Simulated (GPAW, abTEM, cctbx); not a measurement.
## GaPt3: the scripts behind a bonding study

Short scripts, each with its output. The structure was built from the Cu3Au structure type, with a starting volume within about 10 % of a database entry's, and then relaxed; it need not be the stable form.

**1. Relax the structure**

```text
cell
1.0
     3.859390228    0.000000000    0.000000000
     0.000000000    3.859390228    0.000000000
     0.000000000    0.000000000    3.859390228
Ga Pt
1 3
Direct
0.000000000 0.000000000 0.000000000
0.000000000 0.500000000 0.500000000
0.500000000 0.000000000 0.500000000
0.500000000 0.500000000 0.000000000
```

```python
from ase.constraints import FixSymmetry
from ase.filters import FrechetCellFilter
from ase.io import read, write
from ase.optimize import BFGS
from ase.parallel import parprint
from gpaw import GPAW, PW, FermiDirac

atoms = read("start.vasp")
atoms.set_constraint(FixSymmetry(atoms))
atoms.calc = GPAW(mode=PW(570), xc="PBE", kpts={"size": (5, 5, 5), "gamma": True},
                 occupations=FermiDirac(0.1), maxiter=120, symmetry={"tolerance": 1e-5}, txt="relax.txt")
BFGS(FrechetCellFilter(atoms), maxstep=0.15).run(fmax=0.03, steps=40)
parprint("cell  %.4f %.4f %.4f  %.2f %.2f %.2f" % tuple(atoms.cell.cellpar()))
parprint("volume %.3f A^3, largest force %.3f eV/A, largest stress %.2f GPa" % (atoms.get_volume(), abs(atoms.get_forces()).max(), 160.218 * abs(atoms.get_stress()).max()))
atoms.set_constraint()
write("relaxed.vasp", atoms, direct=True)
```

```console
$ OMP_NUM_THREADS=1 mpirun -n 4 gpaw python run.py > gpaw.log
```

```text
      Step        Energy          fmax
BFGS:    0      -23.833804        1.462867
BFGS:    1      -23.913591        1.078676
BFGS:    2      -24.015572        0.097065
BFGS:    3      -24.016548        0.008036
cell  3.9426 3.9426 3.9426  90.00 90.00 90.00
volume 61.286 A^3, largest force 0.000 eV/A, largest stress 0.08 GPa
```

Time: 34 s on 4 cores of Arm Neoverse N1 (shared host), peak memory 0.73 GiB.

**2. Build the all-electron density and subtract free atoms**

```text
cell
1.0
     3.942649100    0.000000000    0.000000000
     0.000000000    3.942649100    0.000000000
     0.000000000    0.000000000    3.942649100
Pt Ga
3 1
Direct
0.000000000 0.500000000 0.500000000
0.500000000 0.000000000 0.500000000
0.500000000 0.500000000 0.000000000
0.000000000 0.000000000 0.000000000
```

```python
import numpy as np
from ase.io import read
from ase.units import Bohr
from gpaw import GPAW, PW, FermiDirac
from gpaw.calculator import GPAW as OldGPAW
from gpaw.mpi import serial_comm, world
from scipy.special import erfc
from scipy.spatial import cKDTree

atoms = read("cell.vasp")
atoms.calc = GPAW(mode=PW(450), xc="PBE", kpts={"size": (6, 6, 6), "gamma": True},
                 occupations=FermiDirac(0.1), maxiter=120, symmetry={"tolerance": 1e-5}, txt="scf.txt")
atoms.get_potential_energy()
rho = atoms.calc.get_all_electron_density(gridrefinement=2)
moments = atoms.get_magnetic_moments() if atoms.calc.get_number_of_spins() == 2 else np.zeros(len(atoms))
total = atoms.get_magnetic_moment() if moments.any() else 0.0
if world.rank == 0:
    free = OldGPAW(mode=PW(450), xc="PBE", txt=None, communicator=serial_comm)
    neutral = atoms.copy()
    neutral.set_initial_magnetic_moments(None)
    free.initialize(neutral)
    free.set_positions(neutral)
    drho = rho - free.get_all_electron_density(gridrefinement=2)
    # GPAW starts from confined atoms: exchange their smooth part for that of the datasets' free atoms
    h = np.stack(np.meshgrid(*[np.fft.fftfreq(n, 1 / n) for n in drho.shape], indexing="ij"), -1)
    gabs = np.linalg.norm(h @ atoms.cell.reciprocal(), axis=-1)
    tails = np.fft.fftn(free.get_pseudo_density(gridrefinement=2))
    g, form, v0 = np.linspace(0, gabs.max(), 1500), {}, 0
    for e in set(atoms.symbols):
        idx = atoms.symbols.search(e)
        d = free.setups[idx[0]].data
        r, w = d.rgd.r_g * Bohr, d.rgd.r_g**2 * d.rgd.dr_g
        j0 = np.sinc(2 * g[:, None] * r)
        smooth = sum(f * p**2 for f, p in zip(d.f_j, d.phit_jg)) + np.sqrt(4 * np.pi) * d.nct_g
        full = sum(f * p**2 for f, p in zip(d.f_j, d.phi_jg)) + np.sqrt(4 * np.pi) * d.nc_g
        phase = sum(np.exp(-2j * np.pi * h @ s) for s in atoms.get_scaled_positions()[idx])
        tails -= np.interp(gabs, g, j0 @ (smooth * w)) * phase * drho.size / atoms.get_volume()
        form[e] = j0 @ (full * w)
        v0 += 2 * np.pi / 3 * 14.3996 * (full * w * r**2).sum() * len(idx)  # V A^3
    tails *= 0.5 * erfc((gabs - 1.8) / 0.25)  # the tails differ at long wavelengths alone
    drho += np.fft.ifftn(tails).real  # crystal minus superposed spherical free atoms
    np.save("drho.npy", drho)
    dv = atoms.get_volume() / drho.size
    print("grid", drho.shape, " electrons %.3f" % (rho.sum() * dv), " moved by bonding %.3f e" % (abs(drho).sum() * dv / 2))
    pts = np.indices(drho.shape).reshape(3, -1).T / drho.shape @ atoms.cell
    shifts = (np.indices((3, 3, 3)).reshape(3, -1).T - 1) @ atoms.cell
    images = (atoms.positions[None] + shifts[:, None]).reshape(-1, 3)
    dist, idx = cKDTree(images).query(pts, k=4)
    out = drho.ravel()[dist[:, 0] > 0.5]
    print("deformation density beyond 0.5 A of the nuclei: max %.3f, min %.3f e/A^3" % (out.max(), out.min()))
    tie = dist < dist[:, :1] + 1e-4
    q = -np.bincount((idx % len(atoms))[tie], (drho.ravel()[:, None] / tie.sum(1, keepdims=True) * tie)[tie], len(atoms)) * dv
    print("atom        x       y       z   Voronoi charge  moment")
    for a, s, c, m in zip(atoms, atoms.get_scaled_positions(), q, moments):
        print("%-2s%-3d %7.4f %7.4f %7.4f %10.3f %10.2f" % (a.symbol, a.index + 1, *s, c, m))
    np.savez("free.npz", g=g, **form)
    print("mean inner potential of superposed free atoms %.3f V" % (v0 / atoms.get_volume()))
    print("total magnetic moment %.3f muB" % total)
```

```console
$ OMP_NUM_THREADS=1 mpirun -n 4 gpaw python run.py > gpaw.log
```

```text
grid (40, 40, 40)  electrons 265.000  moved by bonding 1.072 e
deformation density beyond 0.5 A of the nuclei: max 0.188, min -0.261 e/A^3
atom        x       y       z   Voronoi charge  moment
Pt1    0.0000  0.5000  0.5000     -0.015       0.00
Pt2    0.5000  0.0000  0.5000     -0.015       0.00
Pt3    0.5000  0.5000  0.0000     -0.015       0.00
Ga4    0.0000  0.0000  0.0000      0.045       0.00
mean inner potential of superposed free atoms 30.966 V
total magnetic moment 0.000 muB
```

Time: 14 s.

**3. Fourier-transform the difference**

```python
from cctbx import adptbx, crystal, miller, xray
from cctbx.eltbx import tiny_pse
import numpy as np

cs = crystal.symmetry(unit_cell=(3.9426, 3.9426, 3.9426, 90, 90, 90), space_group_symbol='Hall: -P 4 2 3')  # Pm-3m
atoms = [  # label, site, U (iso, or U11 U22 U33 U12 U13 U23 in A^2), occupancy
    ("Pt1", (0, 0.5, 0.5), 0.0000, 1),
    ("Ga1", (0, 0, 0), 0.0000, 1),
]
xs = xray.structure(crystal_symmetry=cs)
for label, site, u, occ in atoms:
    u = adptbx.u_cif_as_u_star(cs.unit_cell(), u) if isinstance(u, tuple) else u
    xs.add_scatterer(xray.scatterer(label, site=site, u=u, occupancy=occ))
xs.scattering_type_registry(table="wk1995")
drho = np.load("drho.npy")
T = np.array([[1, 0, 0], [0, 1, 0], [0, 0, 1]])  # conventional axes in terms of the primitive ones
dF = np.fft.ifftn(drho) * 61.28644  # electrons a conventional cell, indexed by primitive hkl
ms = miller.build_set(cs, anomalous_flag=False, d_min=0.9).sort("resolution")
iam = ms.structure_factors_from_scatterers(xs, algorithm="direct").f_calc()
p1 = xs.expand_to_p1()
z = np.array([tiny_pse.table(sc.scattering_type).atomic_number() for sc in p1.scatterers()])
x = np.array(p1.sites_frac())
free = np.load("free.npz")
print("static structure factors of the conventional cell: F in electrons, V (Mott-Bethe) in volts")
print("   h  k  l      d  |F| table  |F| free   |F| DFT   change   |V| free  |V| DFT  change %")
for h, d, table in list(zip(ms.indices(), ms.d_spacings().data(), iam.data()))[:16]:
    df = dF[tuple(np.rint(np.linalg.solve(T, h)).astype(int))]
    phase = np.exp(2j * np.pi * x @ h)
    f = sum(np.interp(1 / d, free["g"], free[sc.scattering_type]) * p for sc, p in zip(p1.scatterers(), phase))
    fz = (z * phase).sum()
    c = 14.3996 * d * d / (np.pi * cs.unit_cell().volume())
    v0, v1 = abs(fz - f) * c, abs(fz - f - df) * c
    print("%4d%3d%3d %7.4f %9.3f %9.3f %9.3f %8.3f %9.3f %8.3f %8s" % (h + (d, abs(table), abs(f), abs(f + df), abs(f + df) - abs(f), v0, v1, "%.1f" % (100 * (v1 / v0 - 1)) if v0 > 0.02 else "-")))
```

```console
$ python run.py
```

```text
static structure factors of the conventional cell: F in electrons, V (Mott-Bethe) in volts
   h  k  l      d  |F| table  |F| free   |F| DFT   change   |V| free  |V| DFT  change %
   0  1  0  3.9426    44.505    44.419    44.403   -0.015     3.001    3.019      0.6
   0  1  1  2.7878    42.284    42.242    42.208   -0.035     2.766    2.786      0.7
   1  1  1  2.2763   218.348   218.172   217.617   -0.555    18.147   18.362      1.2
   0  2  0  1.9713   209.218   208.962   208.481   -0.481    16.287   16.427      0.9
   0  2  1  1.7632    37.755    37.794    37.771   -0.023     2.141    2.146      0.2
   1  2  1  1.6096    36.706    36.741    36.633   -0.107     1.988    2.009      1.0
   0  2  2  1.3939   183.214   182.950   182.996    0.045    11.924   11.917     -0.1
   1  2  2  1.3142    34.263    34.298    34.231   -0.067     1.641    1.649      0.5
   0  3  0  1.3142    34.263    34.298    34.180   -0.118     1.641    1.656      0.9
   0  3  1  1.2468    33.610    33.651    33.673    0.022     1.552    1.549     -0.2
   1  3  1  1.1887   169.616   169.514   169.686    0.172    10.092   10.074     -0.2
   2  2  2  1.1381   165.783   165.723   165.818    0.095     9.618    9.609     -0.1
   0  3  2  1.0935    31.973    32.028    32.013   -0.014     1.339    1.340      0.1
   1  3  2  1.0537    31.510    31.566    31.593    0.027     1.282    1.279     -0.2
   0  4  0  0.9857   152.920   152.925   153.186    0.261     8.143    8.124     -0.2
   2  3  2  0.9562    30.301    30.346    30.336   -0.010     1.139    1.140      0.1
```

Time: 0.42 s on 1 core of Arm Neoverse N1 (shared host), peak memory 0.07 GiB.

**4. Rock the beam across one reflection**

```python
import abtem
import numpy as np
from ase.build import make_supercell
from ase.io import read

abtem.config.set({"dask.lazy": False, "fft": "fftw", "diagnostics.progress_bar": False})
M = [[0, -1, 0], [1, 0, 0], [0, 0, 1]]  # rows: x, y and beam direction in the primitive cell's axes
unit = make_supercell(read("cell.vasp"), M)
unit.set_cell(list(unit.cell.lengths()) + [90, 90, 90], scale_atoms=True)
unit.positions[:, 2] += 0.9857  # keeps atomic planes off the slice boundaries
unit.wrap()
slab = unit * (1, 1, 128)
print(slab.get_chemical_formula(), "| box %.2f x %.2f x %.2f A" % tuple(slab.cell.lengths()))

# change of the potential by bonding, from the DFT deformation density (Poisson's equation term by term)
drho = np.load("drho.npy")
prim = read("cell.vasp")
h = np.stack(np.meshgrid(*[np.fft.fftfreq(n, 1 / n) for n in drho.shape], indexing="ij"), -1).reshape(-1, 3).astype(int)
g2 = ((h @ prim.cell.reciprocal()) ** 2).sum(1)
keep = (g2 > 0) & (g2 < 2.5**2)
shape = (88, 88, 24)
vg = np.zeros(shape, complex)
hm = h[keep] @ np.array(M).T
move = np.exp(-2j * np.pi * hm[:, 2] * (0.9857 / unit.cell[2, 2] - 0.5 / shape[2]))  # the same shift, sampled at mid-points
vg[tuple(hm.T % np.array(shape)[:, None])] = -14.3996 / np.pi * (np.fft.fftn(drho).ravel() / drho.size)[keep] / g2[keep] * move
dV = np.fft.ifftn(vg).real * vg.size
dV = dV.reshape(88, 88, 2, 12).mean(3) * unit.cell[2, 2] / 2  # V A, projected in each slice
dV = np.tile(dV.transpose(2, 0, 1), (128, 1, 1))


def build(atoms):
    p = abtem.Potential(atoms, gpts=(88, 88), slice_thickness=[slab.cell[2, 2] / 256] * 256,
                        parametrization="lobato", projection="infinite", exit_planes=64).build()
    p.array[:] += BONDING * dV
    return p


def potentials():
    yield build(slab)  # atoms at rest


for label, BONDING in (("IAM", 0.0), ("DFT", 1.0)):
    print("=====", label)
    potential = build(slab)
    print("grid", potential.gpts, "slices", potential.num_slices)
    thickness = potential.exit_thicknesses
    h = np.array(M) @ np.linalg.solve(np.array([[1, 0, 0], [0, 1, 0], [0, 0, 1]]), [1, 0, 0])
    ix, iy = round(h[0]) * 1, round(h[1]) * 1
    gxy = h[:2] / unit.cell.lengths()[:2]
    along = gxy / np.hypot(*gxy)
    across = np.array([-along[1], along[0]])
    bragg = 500 * abtem.PlaneWave(energy=300000).wavelength * np.hypot(*gxy)
    print("Bragg angle %.3f mrad; beam tilted 55 mrad off the zone axis across the row" % bragg)
    print("dark-field intensity of 1 0 0 against tilt along the row, in Bragg angles")
    print("  t (A)" + "".join("%8.2f" % s for s in [0.2, 0.4, 0.6, 0.8, 1.0, 1.2, 1.4, 1.6, 1.8, 2.0, 2.2, 2.4, 2.6]))
    rows = []
    row = [(n * ix, n * iy) for n in range(-8, 9)]
    for s in [0.2, 0.4, 0.6, 0.8, 1.0, 1.2, 1.4, 1.6, 1.8, 2.0, 2.2, 2.4, 2.6]:
        tilt = -s * bragg * along + 55 * across
        dp = abtem.PlaneWave(energy=300000, tilt=tuple(tilt)).multislice(potential).diffraction_patterns(max_angle="valid").array
        rows.append(dp[:, dp.shape[1] // 2 + ix, dp.shape[2] // 2 + iy])
        if s == 1.0:
            cx, cy = dp.shape[1] // 2, dp.shape[2] // 2
            share = sum(dp[:, cx + i, cy + j] for i, j in row if abs(i) < cx and abs(j) < cy) / dp.sum(axis=(1, 2))
            total = dp.sum(axis=(1, 2))
    for t, a in list(zip(thickness, np.array(rows).T))[1:]:
        print("%7.1f" % t + "".join("%8.4f" % v for v in a))
    print("at the Bragg tilt, share in the row:", share[1:].round(3).tolist(), "total:", total[1:].round(3).tolist())
```

```console
$ python run.py
```

```text
Ga128Pt384 | box 3.94 x 3.94 x 504.66 A
===== IAM
grid (88, 88) slices 256
Bragg angle 2.497 mrad; beam tilted 55 mrad off the zone axis across the row
dark-field intensity of 1 0 0 against tilt along the row, in Bragg angles
  t (A)    0.20    0.40    0.60    0.80    1.00    1.20    1.40    1.60    1.80    2.00    2.20    2.40    2.60
  126.2  0.0549  0.0594  0.0627  0.0644  0.0648  0.0642  0.0624  0.0591  0.0546  0.0495  0.0440  0.0380  0.0318
  252.3  0.0454  0.0512  0.0544  0.0572  0.0550  0.0566  0.0540  0.0506  0.0448  0.0419  0.0512  0.0628  0.0728
  378.5  0.0774  0.1453  0.1461  0.1060  0.0721  0.1048  0.1467  0.1463  0.0770  0.0301  0.0393  0.0337  0.0089
  504.7  0.0057  0.0306  0.0114  0.0031  0.0082  0.0030  0.0117  0.0300  0.0055  0.0238  0.0309  0.1233  0.1009
at the Bragg tilt, share in the row: [0.6700000166893005, 0.5809999704360962, 0.5130000114440918, 0.45100000500679016] total: [0.9710000157356262, 0.9599999785423279, 0.9369999766349792, 0.9129999876022339]
===== DFT
grid (88, 88) slices 256
Bragg angle 2.497 mrad; beam tilted 55 mrad off the zone axis across the row
dark-field intensity of 1 0 0 against tilt along the row, in Bragg angles
  t (A)    0.20    0.40    0.60    0.80    1.00    1.20    1.40    1.60    1.80    2.00    2.20    2.40    2.60
  126.2  0.0558  0.0604  0.0637  0.0655  0.0659  0.0653  0.0635  0.0600  0.0554  0.0502  0.0446  0.0385  0.0321
  252.3  0.0449  0.0503  0.0533  0.0558  0.0535  0.0552  0.0528  0.0498  0.0443  0.0418  0.0517  0.0639  0.0744
  378.5  0.0773  0.1464  0.1478  0.1075  0.0733  0.1063  0.1484  0.1474  0.0769  0.0292  0.0379  0.0321  0.0083
  504.7  0.0046  0.0291  0.0095  0.0045  0.0093  0.0044  0.0099  0.0286  0.0045  0.0224  0.0314  0.1240  0.1010
at the Bragg tilt, share in the row: [0.6700000166893005, 0.5809999704360962, 0.5149999856948853, 0.453000009059906] total: [0.9700000286102295, 0.9599999785423279, 0.9369999766349792, 0.9120000004768372]
```

Time: 16 s.

[Outputs are excerpts: Python notices, other lines and further rows are left out; steps that failed or that the build refused (PBEsol, TPSS) are not shown.]

[Logs are printed without paths, hosts, clocks, repeated set-up lines and the standing remarks that a program may print on its own settings, such as how far it seeks lower states.]
